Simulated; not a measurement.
# How many bands does the GW gap of WS2/WSe2 (heterobilayer) need?

Wanted: a G0W0 gap for WS2/WSe2 (heterobilayer) that is converged in bands and cutoff, or an estimate of the limit.

Program: an electronic-structure code. Level of theory: G0W0 on PBE, plane waves, PAW. Results are calculated unless marked as measured.

## Step 1: Starting point

The cell holds 6 atoms: 2 W, 2 S and 2 Se. Cell: a = 3.217 Å, b = 3.217 Å, c = 42.200 Å, α = 90.0°, β = 90.0°, γ = 120.0°. Regions: layer 1 (WS2), 3 atoms (1 W and 2 S); layer 2 (WSe2), 3 atoms (1 W and 2 Se). Vacuum lies along c.

The structure was relaxed with PBE-D3(BJ). The runs that relaxed it are not among those shown. Spin-orbit coupling is left out unless a step names it. The default PAW set here is soft_2. Its files were made with PBE. The Coulomb interaction is cut off across the vacuum.

## Step 2: 303 empty bands, screening to 50 eV

G0W0 replaces the xc potential by the self-energy, built once from these orbitals. Only a window of levels is corrected, while the sums run over the empty bands that the input names.

Contents of input.yaml:

```yaml
crystal:
  lattice:
    - [3.2169147064, 0.0, 0.0]
    - [-1.6084573532, 2.7859298575, 0.0]
    - [0.0, 0.0, 42.2]
  atoms:
    - { symbol: W, position: [0.3333333333, 0.6666666667, 0.4241976863] }
    - { symbol: S, position: [0.6666666667, 0.3333333333, 0.4610237451] }
    - { symbol: S, position: [0.6666666667, 0.3333333333, 0.3873417235] }
    - { symbol: W, position: [0.6666666667, 0.3333333333, 0.5721340865] }
    - { symbol: Se, position: [0.3333333333, 0.6666666667, 0.6126582765] }
    - { symbol: Se, position: [0.3333333333, 0.6666666667, 0.5316312001] }
  periodic: [true, true, false]
kpoints:
  mp_grid: { grid: [9, 9, 1] }
hamiltonian:
  xc: pbe
scf:
  occupations: { method: fixed }
gw:
  n_empty_bands: 303
  ecut_chi: 50
  qp_bands: [v2, c2]
  qp_kpoints: band_edges
  screening: { model: contour_deformation }
```

Launch:

```console
dft run input.yaml --threads 3 --pin off --max-ram 92160MiB --backend cuda --events-out ev --progress --plain --runs-dir out --devices 1 --max-vram 13GiB  # rebuilt from the run's record
```

Numbers of over 12 decimals in the logs are rounded to 6 here.

Output:

```text
GPUs: using 1 of 1 available (devices: 1).
Engine: dft, x86_64-unknown-linux-gnu
Pseudopotentials: kind: paw
Pseudopotential: W, paw, valence charge 14, recommended cutoff 420 eV (normal), W.paw
Pseudopotential: S, paw, valence charge 6, recommended cutoff 420 eV (normal), S.paw
Pseudopotential: Se, paw, valence charge 16, recommended cutoff 420 eV (normal), Se.paw
Functional definition: PBE
  parameter kappa = 0.804
  parameter beta = 0.066725
  exchange = pbe_x(kappa = kappa, mu = beta*pi^2/3)
  correlation = pbe_c(beta = beta)
device memory: the entry about to start is reckoned to put 4.4 GiB on a device that reports 34.5 GiB free (of which the cap on the GPU budget leaves the run 13.0 GiB)
GPU FFT provider: cuFFT
GPU libraries: cuBLAS 13.8.2, cuFFT 12.4.0, cuSOLVER 12.3.4
Crystal: 6 atoms, lattice volume = 378.201 Å³
Basis set: ecut = 420 eV, 7521 PW (Γ)
Bands: 44, of which v1, the nominal top of the filled ones, is band 36 counted from 1 (35 counted from 0)
Symmetry: 6 space group operations
Space group: P3m1 (ITA 156), of the structure as read, at distance tolerance 7.2e-5 Å
k-points: 12 of 81 (time reversal used)
Non-local potential: W, projectors of the file, l = 0: 3, l = 1: 2, l = 2: 2, l = 3: 1
Non-local potential: S, projectors of the file, l = 0: 2, l = 1: 2, l = 2: 2
Non-local potential: Se, projectors of the file, l = 0: 2, l = 1: 2, l = 2: 3, l = 3: 1
PAW form: soft (Blöchl's): semilocal exchange-correlation on the pseudo side does not see the compensation charge
PAW one-centre angular grid: W, 590 points (default); XC on 64 Gauss nodes
PAW one-centre angular grid: S, 110 points (default); XC on 64 Gauss nodes
PAW one-centre angular grid: Se, 590 points (default); XC on 64 Gauss nodes
Initial density: superposition of atomic densities (neutral atoms: chi_scale 0, normalization atom), corrected by the library's trained network
Initial wavefunctions: pseudopotential atomic-orbital guess
GPU buffer pool allocated for 165888 grid points (all kernels)
GPU transforms: local potential and band sums: pruned to the plane-wave sphere, on 24×24×288
Functional: x = pbe(κ = 0.804, μ = 0.219515), c = pbe(β = 0.066725)
SCF iter   1: F=—  HF=-33515.924064 eV  |F-HF|=—  |Δ(HF+E_count)|=         —  Δρ=2.84e-3  dr2=7.32e-2  ethr=1.77e-3  ⟨swp⟩=7.2  Hψ=2444  notcnv=0  defer=68
preconditioner: auto → Resta (q_TF=auto, 2.069 Å⁻¹)  ε∞=2.8  [insulator: Δε(μ)=1.105 eV  Ē_g=8.579 eV  n_scr=26 (ndim 8)  ℏωp=11.5 eV  f_vac=0.691  ε∞_Penn≈2.8  vacuum switching on, ρ_ref=5.3e-3 e/Å³]
SCF iter   2: F=—  HF=-33515.937871 eV  |F-HF|=—  |Δ(HF+E_count)|=   1.38e-2  Δρ=2.11e-3  dr2=1.13e-1  ethr=1.02e-4  ⟨swp⟩=4.2  Hψ=1277  notcnv=0  defer=71
SCF iter   3: F=—  HF=-33515.930900 eV  |F-HF|=—  |Δ(HF+E_count)|=   6.97e-3  Δρ=1.14e-3  dr2=6.43e-3  ethr=1.02e-4  ⟨swp⟩=2.9  Hψ=724  notcnv=0  defer=72
SCF iter   4: F=—  HF=-33515.933355 eV  |F-HF|=—  |Δ(HF+E_count)|=   2.45e-3  Δρ=5.06e-4  dr2=3.07e-3  ethr=8.92e-6  ⟨swp⟩=3.8  Hψ=938  notcnv=0  defer=72
SCF iter   5: F=—  HF=-33515.933265 eV  |F-HF|=—  |Δ(HF+E_count)|=   8.99e-5  Δρ=1.27e-4  dr2=8.98e-5  ethr=4.26e-6  ⟨swp⟩=2.8  Hψ=824  notcnv=0  defer=72
SCF iter   6: F=—  HF=-33515.933290 eV  |F-HF|=—  |Δ(HF+E_count)|=   2.50e-5  Δρ=7.00e-5  dr2=4.41e-5  ethr=1.25e-7  ⟨swp⟩=3.5  Hψ=1089  notcnv=0  defer=72
SCF iter   7: F=—  HF=-33515.933291 eV  |F-HF|=—  |Δ(HF+E_count)|=   1.20e-6  Δρ=2.93e-5  dr2=5.90e-6  ethr=6.13e-8  ⟨swp⟩=3.1  Hψ=818  notcnv=0  defer=72
SCF iter   8: F=—  HF=-33515.933293 eV  |F-HF|=—  |Δ(HF+E_count)|=   1.15e-6  Δρ=1.12e-5  dr2=9.33e-7  ethr=8.19e-9  ⟨swp⟩=3.4  Hψ=966  notcnv=0  defer=72
SCF iter   9: F=—  HF=-33515.933293 eV  |F-HF|=—  |Δ(HF+E_count)|=   2.01e-7  Δρ=7.26e-6  dr2=4.41e-7  ethr=1.30e-9  ⟨swp⟩=3.8  Hψ=1100  notcnv=0  defer=72
SCF iter  10: F=-33515.933293 eV  HF=-33515.933293 eV  |F-HF|=1.34e-8  |Δ(HF+E_count)|=   6.72e-8  Δρ=2.22e-6  dr2=2.67e-8  ethr=1.39e-10  ⟨swp⟩=16.5  Hψ=3196  notcnv=0
SCF 1 converged in 10 iterations: F = -33515.933293 eV  dr2 = 2.67e-8
  greatest PAW one-centre occupation: 1.000 electrons in one spin orbital (limit 2), on the Se atom at site 5 (counted from 0), in its partial waves of l = 2
device memory: the entry about to start is reckoned to put 5.4 GiB (of the 5.5 GiB reckoned in all, the device holds 0.1 GiB already) on a device that reports 32.1 GiB free (of which the cap on the GPU budget leaves the run 12.9 GiB)
NSCF: frozen V_eff on 12 k-points
the band table was solved once the SCF had ended and its energy, with any forces and stress, was formed, with the checks that follow a solve (3025 applications of the Hamiltonian). They found nothing against the state; the energy, forces and stress were not computed again (output.eigenvalues in the input reference)
device memory: the entry about to start is reckoned to put 6.4 GiB on a device that reports 34.8 GiB free (of which the cap on the GPU budget leaves the run 13.0 GiB)
NSCF: frozen V_eff on 12 k-points
[...]
NSCF: frozen V_eff on 1 k-points
SCF converged after 10 iterations
Free energy (F): -33515.933293 eV
Harris-Foulkes:  -33515.933293 eV  (|F-HF|=1.34e-8)
Internal energy: -33515.933293 eV  (E = F + TS)
E sigma→0 (E₀):  -33515.933293 eV
Fermi energy:    -5.040141 eV
--- Per-component energies (eV) ---
  E_band       = -2278.052306
  E_kinetic    = 1356.163809
  E_local      = -361395.427440  (includes V_loc(G=0)·N_el)
  E_nonlocal   = -1132.679899
  E_hartree    = 179784.404753
  E_xc         = -938.857228
  E_vxc        = -852.034837  (∫ρ·V_xc dr)
  E_paw        = -22148.547880  (= ΣΔE_a)
  E_vpaw       = 177.184747  (= ΣTr[D̂ρ^β])
  E_aug_tail   = -0.001320  (compensation charges beyond the density's cutoff)
  E_ewald      = 170959.011913
  E_smearing   = -0.000000  (= −TS)
  E_closure    = 0.000000  (closes the sum)
  Σ components = -33515.933293   (vs F -33515.933293, Δ=0.00e0)
--- Band table (eV; the first three rows and the last of 12) ---
  k-point 0: bands = [... 32 lower, -5.9987, -5.9987, -5.8502, -5.1055, -2.9256, -2.9256, -2.7348, -2.7348, ... 4 higher]
  k-point 1: bands = [... 32 lower, -6.3262, -6.1223, -5.8718, -5.3745, -3.0620, -2.9998, -2.9061, -2.5731, ... 4 higher]
  k-point 2: bands = [... 32 lower, -6.6338, -6.4866, -6.3234, -5.9884, -3.4400, -3.1911, -3.0313, -2.6942, ... 4 higher]
  k-point 11: bands = [... 32 lower, -7.9148, -7.5718, -5.7546, -5.0401, -4.0617, -3.0613, -2.7252, -2.0422, ... 4 higher]
--- G₀W₀: contour deformation, 7 samples at zero and on the imaginary axis and 2 off it, 81 q-points, 303 empty bands' worth ---
  eigenvalues of the whole cell's RPA ε∞ on this k-mesh (on a slab, of 1 + 4πα/V) = 1.2502, 5.1026, 5.1026; static W/v taken at q = 0 is 0.368519
  band pass: the eigensolver left bands unlocked in 1 slot; of largest residual, k=4: 1 band unlocked, the lowest band 343 (counted from 1), max residual 2.89e-5 eV over all its bands; `*` marks the rows of those k-points, and any row can be off: every row's sums read bands of every k-point
  bands read: the sum over 339 bands ends inside a degenerate multiplet in 1 slot, whose members it reads at an even weight; the widest, k=0: bands 339 to 340 (counted from 1) at 1/2 each
  gw.qp_kpoints: band_edges: 9 of 12 stored k-points solved, in 1 pass; an edge of the gap read off the rows below is read off those points alone
    valence top: of the k-points left out ik 7 came nearest to being solved in a further pass, in band 36 (counted from 1, as in the quasiparticle table): it holds the edge there only if its correction is more favourable than any solved in that band by at least 0.567 eV; those differ by 0.187 eV
    conduction bottom: of the k-points left out ik 5 came nearest to being solved in a further pass, in band 37 (counted from 1, as in the quasiparticle table): it holds the edge there only if its correction is more favourable than any solved in that band by at least 0.473 eV; those differ by 0.209 eV
    ik  band        ε_KS         Σx   Σc(E_QP)       V_xc       Z   E_QP_lin       E_QP  E_QP is
     0    35     -5.8502   -18.1655     1.2102   -16.9314  0.7432    -5.8741    -5.8741  root
     0    36     -5.1055   -19.0749     0.9188   -18.2624  0.7512    -4.9993    -4.9991  root
     0    37     -2.9256   -13.6498    -3.7774   -18.2529  0.7471    -2.0812    -2.1000  root
     0    38     -2.9256   -13.6498    -3.7774   -18.2529  0.7471    -2.0812    -2.1000  root
     1    35     -5.8718   -18.4480     1.2528   -17.1875  0.7435    -5.8795    -5.8795  root
     1    36     -5.3745   -19.0754     1.0768   -18.0852  0.7499    -5.2880    -5.2878  root
     1    37     -3.0620   -13.3896    -3.6544   -17.8006  0.7439    -2.2895    -2.3055  root
     1    38     -2.9998   -13.7756    -3.7332   -18.2855  0.7476    -2.2065    -2.2231  root
     3    35     -6.3853   -18.5179     1.6211   -16.8656  0.7350    -6.4165    -6.4165  root
     3    36     -5.9786   -18.9807     1.8933   -17.0390  0.7522    -6.0271    -6.0270  root
     3    37     -3.2475   -15.2931    -3.8525   -19.9318  0.7370    -2.4434    -2.4614  root
     3    38     -3.2054   -13.8638    -3.7258   -18.2623  0.7448    -2.5206    -2.5328  root
     4    35     -6.2032   -17.9544     1.6702   -16.1747  0.7467    -6.3130    -6.3127  root *
     4    36     -5.7380   -18.3809     1.8925   -16.4079  0.7588    -5.8186    -5.8184  root *
     4    37     -3.0656   -16.3444    -4.1793   -21.3411  0.7308    -2.2267    -2.2482  root *
     4    38     -2.6818   -15.2686    -4.2501   -20.2666  0.7253    -1.9127    -1.9340  root *
     6    35     -6.5151   -18.6726     2.0610   -16.4950  0.7477    -6.6319    -6.6316  root
     6    36     -5.8449   -19.3288     1.5014   -17.8594  0.7440    -5.8129    -5.8129  root
     6    37     -3.7116   -13.4003    -3.3548   -17.3899  0.7539    -3.0681    -3.0769  root
     6    38     -3.2776   -13.8380    -3.5306   -18.0474  0.7492    -2.5877    -2.5989  root
     8    35     -6.3269   -18.4536     1.4059   -17.0292  0.7455    -6.3455    -6.3454  root
     8    36     -5.5010   -18.0953     1.3566   -16.7002  0.7535    -5.5396    -5.5396  root
     8    37     -3.1280   -16.3391    -3.9815   -21.1164  0.7316    -2.3126    -2.3322  root
     8    38     -2.5125   -15.5007    -4.3058   -20.5502  0.7246    -1.7480    -1.7688  root
     9    35     -6.4892   -19.2503     1.4221   -17.8715  0.7385    -6.4460    -6.4459  root
     9    36     -5.6562   -18.8273     1.2863   -17.5751  0.7447    -5.6221    -5.6220  root
     9    37     -3.5763   -13.5685    -3.3634   -17.5485  0.7538    -2.9513    -2.9596  root
     9    38     -3.0375   -13.7857    -3.4931   -17.9296  0.7484    -2.3758    -2.3869  root
    10    35     -6.1283   -18.7443     1.0175   -17.7827  0.7452    -6.0724    -6.0724  root
    10    36     -5.3583   -18.3086     0.9915   -17.3463  0.7489    -5.3290    -5.3290  root
    10    37     -3.5200   -15.8434    -3.5167   -20.1096  0.7411    -2.7558    -2.7705  root
    10    38     -2.8151   -15.0416    -3.6398   -19.3636  0.7439    -2.1208    -2.1329  root
    11    35     -5.7546   -18.7446     0.6732   -18.1608  0.7482    -5.6653    -5.6652  root
    11    36     -5.0401   -18.3565     0.7264   -17.6855  0.7504    -4.9847    -4.9846  root
    11    37     -4.0617   -15.7870    -3.1929   -19.7193  0.7488    -3.3106    -3.3223  root
    11    38     -3.0613   -15.7576    -3.4992   -19.9777  0.7462    -2.3284    -2.3404  root
```

The job ended after 38 s (1 × NVIDIA H100 80GB HBM3 (shared by 6 runs) with 3 threads of AMD EPYC 7R13 (Zen 3), shared host; peak memory 2 GiB; 47 s of CPU time).

The column dr2 measures how far the density is from self-consistency, as an energy; F and HF (Harris–Foulkes) agree once it is small.

Numbers from this step:

```yaml
bands_summed: 339
plane_waves_in_the_screening_matrix: 283
q_points_in_the_mesh: 81
g0w0_gap_on_the_mesh: 1.662 eV
k_of_the_valence_top: 0.3333, 0.3333, 0
k_of_the_conduction_bottom: 0.3333, 0.3333, 0
starting_gap_on_the_mesh: 0.9784 eV
z_at_the_valence_top: 0.7504
z_at_the_conduction_bottom: 0.7488
least_direct_g0w0_gap_on_the_computed_points: 1.662 eV
```

The gap on the mesh goes from 0.98 eV to 1.66 eV, a correction of +0.68 eV. Between the two edge states, bare exchange in place of the xc potential would open the gap by 4.60 eV, and correlation takes back 3.92 eV.

## Step 3: 733 empty bands, screening to 90 eV

Another rung: the empty bands reach about as high as the screening cutoff, so the two stay in balance.

Edit input.yaml of step 2 so:

```diff
@@ -19,5 +19,6 @@
   occupations: { method: fixed }
+  convergence: { dr2_threshold: 1.0e-10 }
 gw:
-  n_empty_bands: 303
-  ecut_chi: 50
+  n_empty_bands: 733
+  ecut_chi: 90.0
   qp_bands: [v2, c2]
```

Output:

```text
GPUs: using 1 of 1 available (devices: 1).
[...]
GPU FFT provider: cuFFT
GPU libraries: cuBLAS 13.8.2, cuFFT 12.4.0, cuSOLVER 12.3.4
Crystal: 6 atoms, lattice volume = 378.201 Å³
Basis set: ecut = 420 eV, 7521 PW (Γ)
Bands: 44, of which v1, the nominal top of the filled ones, is band 36 counted from 1 (35 counted from 0)
[... 1 set-up line as in the run before ...]
[...]
k-points: 12 of 81 (time reversal used)
[...]
GPU buffer pool allocated for 165888 grid points (all kernels)
[...]
SCF iter   1: F=—  HF=-33515.924064 eV  |F-HF|=—  |Δ(HF+E_count)|=         —  Δρ=2.84e-3  dr2=7.32e-2  ethr=1.77e-3  ⟨swp⟩=7.2  Hψ=2444  notcnv=0  defer=68
[...]
SCF iter  14: F=-33515.933293 eV  HF=-33515.933293 eV  |F-HF|=2.62e-10  |Δ(HF+E_count)|=  2.04e-10  Δρ=6.24e-8  dr2=1.61e-11  ethr=1.00e-12  ⟨swp⟩=18.2  Hψ=2895  notcnv=0
SCF 1 converged in 14 iterations: F = -33515.933293 eV  dr2 = 1.61e-11
[...]
NSCF: frozen V_eff on 12 k-points
[...]
G₀W₀ screening: q 1/12
[... further progress lines ...]
[...]
SCF converged after 14 iterations
Free energy (F): -33515.933293 eV
[...]
Internal energy: -33515.933293 eV  (E = F + TS)
E sigma→0 (E₀):  -33515.933293 eV
Fermi energy:    -5.039701 eV
[...]
--- Band table (eV; the first three rows and the last of 12) ---
  k-point 0: bands = [... 32 lower, -5.9983, -5.9983, -5.8498, -5.1051, -2.9252, -2.9252, -2.7344, -2.7344, ... 4 higher]
  k-point 1: bands = [... 32 lower, -6.3258, -6.1219, -5.8713, -5.3741, -3.0616, -2.9994, -2.9057, -2.5726, ... 4 higher]
  k-point 2: bands = [... 32 lower, -6.6334, -6.4861, -6.3230, -5.9880, -3.4395, -3.1906, -3.0309, -2.6938, ... 4 higher]
  k-point 11: bands = [... 32 lower, -7.9144, -7.5713, -5.7541, -5.0397, -4.0613, -3.0608, -2.7248, -2.0418, ... 4 higher]
[...]
0    35     -5.8498   -18.1655     0.9498   -16.9313  0.7379    -6.1358    -6.1341  root
     0    36     -5.1051   -19.0748     0.6058   -18.2624  0.7450    -5.3123    -5.3117  root
     0    37     -2.9252   -13.6498    -4.0648   -18.2529  0.7416    -2.3795    -2.3869  root
     0    38     -2.9252   -13.6498    -4.0648   -18.2529  0.7416    -2.3795    -2.3869  root
     1    35     -5.8713   -18.4479     0.9831   -17.1874  0.7381    -6.1503    -6.1487  root
     1    36     -5.3741   -19.0754     0.7697   -18.0852  0.7440    -5.5953    -5.5945  root
     1    37     -3.0616   -13.3896    -3.9307   -17.8005  0.7380    -2.5756    -2.5814  root
     1    38     -2.9994   -13.7756    -4.0186   -18.2855  0.7418    -2.5021    -2.5081  root
[...]
11    35     -5.7541   -18.7446     0.3914   -18.1608  0.7428    -5.9471    -5.9465  root
    11    36     -5.0397   -18.3564     0.4444   -17.6855  0.7454    -5.2670    -5.2662  root
    11    37     -4.0613   -15.7870    -3.4910   -19.7193  0.7422    -3.6163    -3.6200  root
    11    38     -3.0608   -15.7576    -3.8050   -19.9776  0.7395    -2.6421    -2.6458  root
```

Run time: 1.8 min. Hardware: 1 × NVIDIA H100 80GB HBM3 (shared by 6 runs) with 3 threads; peak memory 3.7 GiB.

Numbers from this step:

* bands summed: 769
* plane waves in the screening matrix: 791
* q-points in the mesh: 81
* G0W0 gap on the mesh: 1.646 eV
* k of the valence top: 0.3333, 0.3333, 0
* k of the conduction bottom: 0.3333, 0.3333, 0
* starting gap on the mesh: 0.9784 eV
* Z at the valence top: 0.7454
* Z at the conduction bottom: 0.7422
* least direct G0W0 gap on the computed points: 1.646 eV

Against the run with 9×9×1 mesh, 303 empty bands, screening to 50 eV, the gap moves by −0.016 eV.

## Step 4: Convergence and cost

Times are wall times on 1 × NVIDIA H100 80GB HBM3 (shared by 6 runs) with 3 threads of AMD EPYC 7R13 (Zen 3), shared host, good to a factor of about two.

```csv
mesh,files,frequency,bands summed,cutoff (eV),start (eV),G0W0 (eV),time,host memory (GiB)
9×9×1,default PAW,contour deformation,339,50,0.978,1.662,38 s,2.0
9×9×1,default PAW,contour deformation,769,90,0.978,1.646,1.8 min,3.7
```

How the two edges are built up, in eV (the quasiparticle level is the starting level plus Σx plus Σc less Vxc):

```csv
run,edge,start,Σx,Σc,Vxc,Z,QP
339 bands,valence top,-5.04,-18.36,0.73,-17.69,0.75,-4.98
339 bands,conduction bottom,-4.06,-15.79,-3.19,-19.72,0.75,-3.32
769 bands,valence top,-5.04,-18.36,0.44,-17.69,0.75,-5.27
769 bands,conduction bottom,-4.06,-15.79,-3.49,-19.72,0.74,-3.62
```

## Step 5: Summary of results

```
339 bands, 50 eV                    : 1.662 eV
769 bands, 90 eV                    : 1.646 eV
estimated limit in bands and cutoff : 1.63 eV
mesh and start                      : 9×9×1, PBE
```

**Reading.** A line in one over the bands through the two rungs gives 1.63 eV, −0.01 eV from the top rung; with two points alone it is an unchecked estimate. The rungs stand 0.03 eV (339 bands) and 0.01 eV (769 bands) from it. From 339 to 769 bands the gap moves by −0.02 eV while the time grows 2.8-fold. Σc changes by −0.28 eV at the valence top and −0.30 eV at the conduction bottom, so the levels themselves move more than the gap between them. The mesh in the plane is coarse for a sheet; gap and any exciton binding can still move on denser ones. The many-body steps are scalar-relativistic: spin-orbit coupling is not in them.

[Paths, hosts, dates, memory and timing lines, banners, echoed tables and standing remarks are left out of the program output.]

[Logs are printed without paths, hosts, clocks, repeated set-up lines and the standing remarks that a program may print on its own settings, such as how far it seeks lower states.]

[Runs of the session that timed out or met a known fault of the program may be left out.]

[Cells called generated may have been cut or substituted from an entry of the Crystallography Open Database or the Materials Project.]

[Hosts, paths, dates, database ids (printed as entryN), source tags and the programs' standing remarks are cut or masked in the printed files.]
